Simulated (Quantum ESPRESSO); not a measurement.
# Carriers in SiC (6H polytype, cell built by hand), part 2 of 8

How do electrons and holes move in SiC (6H polytype, cell built by hand)? Find the band edges, their curvature and the transport coefficients against doping.

Quantum ESPRESSO 7.5; DFT PBEsol, scalar-relativistic, plane waves, GBRV ultrasoft pseudopotentials.

So far, gap on the ground-state mesh (eV): step 2 (a first look on a coarse mesh) 1.91.

## Step 3: Relaxation

Gaps and masses hang on the geometry, which is therefore relaxed at this level first.

relax.in

```
&control
   calculation = 'vc-relax'
   prefix = 'x'
   outdir = './tmp'
   pseudo_dir = './pseudo'
   tprnfor = .true.
   tstress = .true.
   forc_conv_thr = 2.0d-05
   etot_conv_thr = 1.0d-07
   nstep = 40
/
&system
   ibrav = 0
   nat = 12
   ntyp = 2
   ecutwfc = 45.0
   ecutrho = 270.0
   occupations = 'fixed'
   nbnd = 26
/
&electrons
   conv_thr = 1.0d-11
   mixing_beta = 0.7
   electron_maxstep = 100
/
&ions
/
&cell
   press_conv_thr = 0.1
/
ATOMIC_SPECIES
 Si     28.0850  Si.upf
 C      12.0110  C.upf
CELL_PARAMETERS angstrom
     3.081000000    0.000000000    0.000000000
    -1.540500000    2.668224000    0.000000000
     0.000000000    0.000000000   15.093756000
ATOMIC_POSITIONS crystal
 Si     0.000000000   0.000000000   0.000000000
 Si     0.333333000   0.666667000   0.166667000
 Si     0.666667000   0.333333000   0.333333000
 Si     0.000000000   0.000000000   0.500000000
 Si     0.666667000   0.333333000   0.666667000
 Si     0.333333000   0.666667000   0.833333000
 C      0.000000000   0.000000000   0.125000000
 C      0.333333000   0.666667000   0.291667000
 C      0.666667000   0.333333000   0.458333000
 C      0.000000000   0.000000000   0.625000000
 C      0.666667000   0.333333000   0.791667000
 C      0.333333000   0.666667000   0.958333000
K_POINTS automatic
 9 9 2 0 0 0
```

The run is started by

```sh
OMP_NUM_THREADS=1 mpirun -n 4 pw.x -nk 4 -in relax.in > relax.out
```

What it wrote:

```text
[banner, memory and clock lines left out]
Program PWSCF v.7.5

     Message from routine setup:
     using ibrav=0 with symmetry is DISCOURAGED, use correct ibrav instead

     G-vector sticks info

     bravais-lattice index     =            0
     lattice parameter (alat)  =       5.8222  a.u.
     unit-cell volume          =     837.3517 (a.u.)^3
     number of atoms/cell      =           12
     number of atomic types    =            2
     number of electrons       =        48.00
     number of Kohn-Sham states=           26
     kinetic-energy cutoff     =      45.0000  Ry
     charge density cutoff     =     270.0000  Ry
     scf convergence threshold =      1.0E-11
     mixing beta               =       0.7000
     number of iterations used =            8  plain     mixing
     energy convergence thresh.=      1.0E-07
     force convergence thresh. =      2.0E-05
     press convergence thresh. =      1.0E-01
     Exchange-correlation= SLA  PW   PSX  PSC
                           (   1   4  10   8   0   0   0)
     nstep                     =           40

     celldm(1)=   5.822246  celldm(2)=   0.000000  celldm(3)=   0.000000
     celldm(4)=   0.000000  celldm(5)=   0.000000  celldm(6)=   0.000000

     crystal axes: (cart. coord. in units of alat)
               a(1) = (   1.000000   0.000000   0.000000 )
               a(2) = (  -0.500000   0.866025   0.000000 )
               a(3) = (   0.000000   0.000000   4.898980 )

     reciprocal axes: (cart. coord. in units 2 pi/alat)
               b(1) = (  1.000000  0.577350 -0.000000 )
               b(2) = (  0.000000  1.154701  0.000000 )
               b(3) = (  0.000000 -0.000000  0.204124 )

     PseudoPot. # 1 for Si read from file:
     ./pseudo/Si.upf
     Pseudo is Ultrasoft + core correction, Zval =  4.0
     Using radial grid of  899 points,  6 beta functions with:
                l(1) =   0
                l(2) =   0
                l(3) =   1
                l(4) =   1
                l(5) =   2
                l(6) =   2
     Q(r) pseudized with  8 coefficients,  rinner =    0.900   0.900   0.900
                                                       0.900   0.900

     PseudoPot. # 2 for C  read from file:
     ./pseudo/C.upf
     Pseudo is Ultrasoft + core correction, Zval =  4.0
     Using radial grid of  721 points,  4 beta functions with:
                l(1) =   0
                l(2) =   0
                l(3) =   1
                l(4) =   1
     Q(r) pseudized with  8 coefficients,  rinner =    1.100   1.100   1.100

     atomic species   valence    mass     pseudopotential
     Si                4.00    28.08500     Si( 1.00)
     C                 4.00    12.01100     C ( 1.00)

     12 Sym. Ops. (no inversion) found ( 6 have fractional translation)

   Cartesian axes

     site n.     atom                  positions (alat units)
         1        Si     tau(   1) = (   0.0000000   0.0000000   0.0000000  )
         2        Si     tau(   2) = (  -0.0000005   0.5773505   0.8164982  )
         3        Si     tau(   3) = (   0.5000005   0.2886748   1.6329916  )
         4        Si     tau(   4) = (   0.0000000   0.0000000   2.4494898  )
         5        Si     tau(   5) = (   0.5000005   0.2886748   3.2659880  )
         6        Si     tau(   6) = (  -0.0000005   0.5773505   4.0824813  )
         7        C      tau(   7) = (   0.0000000   0.0000000   0.6123724  )
         8        C      tau(   8) = (  -0.0000005   0.5773505   1.4288707  )
         9        C      tau(   9) = (   0.5000005   0.2886748   2.2453640  )
        10        C      tau(  10) = (   0.0000000   0.0000000   3.0618622  )
        11        C      tau(  11) = (   0.5000005   0.2886748   3.8783604  )
        12        C      tau(  12) = (  -0.0000005   0.5773505   4.6948538  )

     number of k points=    24
                       cart. coord. in units 2pi/alat
        k(    1) = (   0.0000000   0.0000000   0.0000000), wk =   0.0123457
        k(    2) = (   0.0000000   0.0000000  -0.1020621), wk =   0.0123457
        k(    3) = (   0.0000000   0.1283001   0.0000000), wk =   0.0740741
        k(    4) = (   0.0000000   0.1283001  -0.1020621), wk =   0.0740741
        k(    5) = (   0.0000000   0.2566001   0.0000000), wk =   0.0740741
        k(    6) = (   0.0000000   0.2566001  -0.1020621), wk =   0.0740741
        k(    7) = (   0.0000000   0.3849002   0.0000000), wk =   0.0740741
        k(    8) = (   0.0000000   0.3849002  -0.1020621), wk =   0.0740741
        k(    9) = (   0.0000000   0.5132003   0.0000000), wk =   0.0740741
        k(   10) = (   0.0000000   0.5132003  -0.1020621), wk =   0.0740741
        k(   11) = (   0.1111111   0.1924501   0.0000000), wk =   0.0740741
        k(   12) = (   0.1111111   0.1924501  -0.1020621), wk =   0.0740741
        k(   13) = (   0.1111111   0.3207502   0.0000000), wk =   0.1481481
        k(   14) = (   0.1111111   0.3207502  -0.1020621), wk =   0.1481481
        k(   15) = (   0.1111111   0.4490503   0.0000000), wk =   0.1481481
        k(   16) = (   0.1111111   0.4490503  -0.1020621), wk =   0.1481481
[...]
Dense  grid:    62741 G-vectors     FFT dimensions: (  32,  32, 150)

     Smooth grid:    34285 G-vectors     FFT dimensions: (  25,  25, 128)

     Initial potential from superposition of free atoms

     starting charge      47.9959, renormalised to      48.0000
     Starting wfcs are   48 randomized atomic wfcs

     per-process dynamical memory:    64.8 Mb

     Self-consistent Calculation

     iteration #  1     ecut=    45.00 Ry     beta= 0.70
     Davidson diagonalization with overlap
     ethr =  1.00E-02,  avg # of iterations =  2.4

     total energy              =    -125.54990236 Ry
     estimated scf accuracy    <       2.51561195 Ry

     iteration #  2     ecut=    45.00 Ry     beta= 0.70
     Davidson diagonalization with overlap
     ethr =  5.24E-03,  avg # of iterations =  2.0

     total energy              =    -126.34987503 Ry
     estimated scf accuracy    <       0.74932601 Ry

     iteration #  3     ecut=    45.00 Ry     beta= 0.70
     Davidson diagonalization with overlap
     ethr =  1.56E-03,  avg # of iterations =  2.0

     total energy              =    -126.43524209 Ry
     estimated scf accuracy    <       0.01899535 Ry

     iteration #  4     ecut=    45.00 Ry     beta= 0.70
     Davidson diagonalization with overlap
     ethr =  3.96E-05,  avg # of iterations =  6.8

     total energy              =    -126.44470372 Ry
     estimated scf accuracy    <       0.01317800 Ry

     iteration #  5     ecut=    45.00 Ry     beta= 0.70
     Davidson diagonalization with overlap
[...]
number of k points=    24
                       cart. coord. in units 2pi/alat
[...]
k(   17) = (   0.1111976   0.5777997   0.0000000), wk =   0.0740741
        k(   18) = (   0.1111976   0.5777997  -0.1019854), wk =   0.0740741
        k(   19) = (   0.2223952   0.3851998   0.0000000), wk =   0.0740741
        k(   20) = (   0.2223952   0.3851998  -0.1019854), wk =   0.0740741
        k(   21) = (   0.2223952   0.5135997   0.0000000), wk =   0.1481481
        k(   22) = (   0.2223952   0.5135997  -0.1019854), wk =   0.1481481
        k(   23) = (   0.3335928   0.5777997   0.0000000), wk =   0.0246914
        k(   24) = (   0.3335928   0.5777997  -0.1019854), wk =   0.0246914

     Dense  grid:    62741 G-vectors     FFT dimensions: (  32,  32, 150)

     Smooth grid:    34261 G-vectors     FFT dimensions: (  25,  25, 128)

     Initial potential from superposition of free atoms

     starting charge      47.9959, renormalised to      48.0000
     Starting wfcs are   48 randomized atomic wfcs

     per-process dynamical memory:    65.4 Mb

     Self-consistent Calculation

[...]
c_bands:  1 eigenvalues not converged
     c_bands:  2 eigenvalues not converged
     c_bands:  2 eigenvalues not converged
     c_bands:  2 eigenvalues not converged
     c_bands:  2 eigenvalues not converged
[...]
total energy              =    -126.44439319 Ry
[...]
iteration # 10     ecut=    45.00 Ry     beta= 0.70
     Davidson diagonalization with overlap
     ethr =  6.36E-10,  avg # of iterations =  3.5

     total energy              =    -126.44439341 Ry
     estimated scf accuracy    <       0.00000015 Ry

     iteration # 11     ecut=    45.00 Ry     beta= 0.70
     Davidson diagonalization with overlap
     ethr =  3.19E-10,  avg # of iterations =  2.0

     total energy              =    -126.44439341 Ry
     estimated scf accuracy    <       0.00000002 Ry

     iteration # 12     ecut=    45.00 Ry     beta= 0.70
     Davidson diagonalization with overlap
     ethr =  5.11E-11,  avg # of iterations =  2.0

     total energy              =    -126.44439342 Ry
     estimated scf accuracy    <          1.9E-10 Ry

     iteration # 13     ecut=    45.00 Ry     beta= 0.70
     Davidson diagonalization with overlap
     ethr =  3.93E-13,  avg # of iterations =  6.9

     total energy              =    -126.44439342 Ry
     estimated scf accuracy    <          1.7E-10 Ry

     iteration # 14     ecut=    45.00 Ry     beta= 0.70
     Davidson diagonalization with overlap
     ethr =  3.61E-13,  avg # of iterations =  1.0

     total energy              =    -126.44439342 Ry
     estimated scf accuracy    <          5.3E-11 Ry

     iteration # 15     ecut=    45.00 Ry     beta= 0.70
     Davidson diagonalization with overlap
     ethr =  1.10E-13,  avg # of iterations =  2.0

     total energy              =    -126.44439342 Ry
     estimated scf accuracy    <          4.6E-13 Ry

     iteration # 16     ecut=    45.00 Ry     beta= 0.70
     Davidson diagonalization with overlap
     ethr =  1.00E-13,  avg # of iterations =  1.0

     total energy              =    -126.44439342 Ry
     estimated scf accuracy    <          2.6E-13 Ry

     iteration # 17     ecut=    45.00 Ry     beta= 0.70
     Davidson diagonalization with overlap
     ethr =  1.00E-13,  avg # of iterations =  1.0

     End of self-consistent calculation

          k = 0.0000 0.0000 0.0000 (  4261 PWs)   bands (ev):

[...]
k = 0.0000-0.0000-0.1020 (  4284 PWs)   bands (ev):

[...]
k =-0.0000 0.1284 0.0000 (  4257 PWs)   bands (ev):

[...]
k =-0.0000 0.1284-0.1020 (  4262 PWs)   bands (ev):

[...]
k =-0.0000 0.2568 0.0000 (  4261 PWs)   bands (ev):

[...]
k =-0.0000 0.2568-0.1020 (  4254 PWs)   bands (ev):

[...]
k =-0.0000 0.3852 0.0000 (  4273 PWs)   bands (ev):

[...]
k =-0.0000 0.3852-0.1020 (  4270 PWs)   bands (ev):

[...]
k =-0.0000 0.5136 0.0000 (  4278 PWs)   bands (ev):

[...]
k =-0.0000 0.5136-0.1020 (  4266 PWs)   bands (ev):

[...]
k = 0.1112 0.1926 0.0000 (  4248 PWs)   bands (ev):

[...]
k = 0.1112 0.1926-0.1020 (  4240 PWs)   bands (ev):

[...]
k = 0.1112 0.3210 0.0000 (  4257 PWs)   bands (ev):

[...]
k = 0.1112 0.3210-0.1020 (  4256 PWs)   bands (ev):

[...]
k = 0.1112 0.4494 0.0000 (  4271 PWs)   bands (ev):

[...]
k = 0.1112 0.4494-0.1020 (  4278 PWs)   bands (ev):

[...]
k = 0.1112 0.5778 0.0000 (  4270 PWs)   bands (ev):

[...]
11.9074  12.4030

          k = 0.1112 0.5778-0.1020 (  4278 PWs)   bands (ev):

[...]
12.1221  12.1221

          k = 0.2224 0.3852 0.0000 (  4274 PWs)   bands (ev):

[...]
13.3207  13.8654

          k = 0.2224 0.3852-0.1020 (  4256 PWs)   bands (ev):

[...]
13.4220  13.4220

          k = 0.2224 0.5136 0.0000 (  4266 PWs)   bands (ev):

[...]
12.5336  13.2272

          k = 0.2224 0.5136-0.1020 (  4262 PWs)   bands (ev):

[...]
2.2016   2.2016   2.8234   2.8234   4.1518   4.1518   4.6111   4.6111
     5.3925   5.3925   5.9541   5.9541   6.9646   6.9646   7.5844   7.5844
    12.9587  12.9587

          k = 0.3336 0.5778 0.0000 (  4290 PWs)   bands (ev):

    -1.4330  -1.4329  -1.3083  -1.2896  -1.2528  -1.2528   1.9292   1.9292
     1.9848   2.3291   2.6605   2.6605   3.3839   3.3839   3.7248   4.6563
     4.8541   4.8541   6.0649   6.0649   6.2685   7.2309   7.3770   7.3770
    12.8308  12.8308

          k = 0.3336 0.5778-0.1020 (  4272 PWs)   bands (ev):

    -1.4326  -1.4326  -1.2990  -1.2990  -1.2533  -1.2533   1.9673   1.9673
     2.1322   2.1322   2.5245   2.5245   3.6194   3.6194   4.1557   4.1557
     4.5685   4.5685   6.3854   6.3854   6.7985   6.7985   7.1814   7.1814
    13.0177  13.0177

     highest occupied, lowest unoccupied level (ev):     9.4641   11.4704

!    total energy              =    -126.44439342 Ry
     estimated scf accuracy    <          8.2E-14 Ry

     The total energy is the sum of the following terms:
     one-electron contribution =      33.62000478 Ry
     hartree contribution      =      13.82258576 Ry
     xc contribution           =     -48.30365400 Ry
     ewald contribution        =    -125.58332996 Ry

     convergence has been achieved in  17 iterations

     Forces acting on atoms (cartesian axes, Ry/au):

[...]
atom    5 type  1   force =    -0.00000000    0.00000000    0.00000544
     atom    6 type  1   force =    -0.00000000   -0.00000000   -0.00000387
     atom    7 type  2   force =     0.00000000    0.00000000    0.00000223
     atom    8 type  2   force =     0.00000000    0.00000000   -0.00000199
     atom    9 type  2   force =     0.00000000   -0.00000000   -0.00000368
     atom   10 type  2   force =    -0.00000000    0.00000000    0.00000223
     atom   11 type  2   force =     0.00000000    0.00000000   -0.00000199
     atom   12 type  2   force =     0.00000000   -0.00000000   -0.00000368

     Total force =     0.000012     Total SCF correction =     0.000000

     Computing stress (Cartesian axis) and pressure

          total   stress  (Ry/bohr**3)                   (kbar)     P=       -0.00
  -0.00000003  -0.00000000   0.00000000           -0.00       -0.00        0.00
   0.00000000  -0.00000003  -0.00000000            0.00       -0.00       -0.00
  -0.00000000  -0.00000000  -0.00000000           -0.00       -0.00       -0.00

     XML data file, charge density, pseudopotentials, collected wavefunctions
```

Elapsed: 1.9 min, on 4 MPI ranks of Arm Neoverse V1, shared host; peak memory 0.16 GiB.

Little changed from the start: no atom moved by 0.005 Å and no cell edge by 0.1 %.

This step gave:

- free energy: -1720.3636 eV
- energy per atom: -143.3636 eV
- volume per atom: 10.33 Å³
- pressure: 0 GPa
- gap on the ground-state mesh: 2.006 eV

(Part 2 of 8 ends here.)

[Launcher and loader lines and one remark on files are left out of these logs.]

[Logs are printed without paths, hosts, clocks, repeated set-up lines and the standing remarks that a program may print on its own settings, such as how far it seeks lower states.]

[Hosts, paths, dates, database ids (printed as entryN), source tags and the programs' standing remarks are cut or masked in the printed files.]
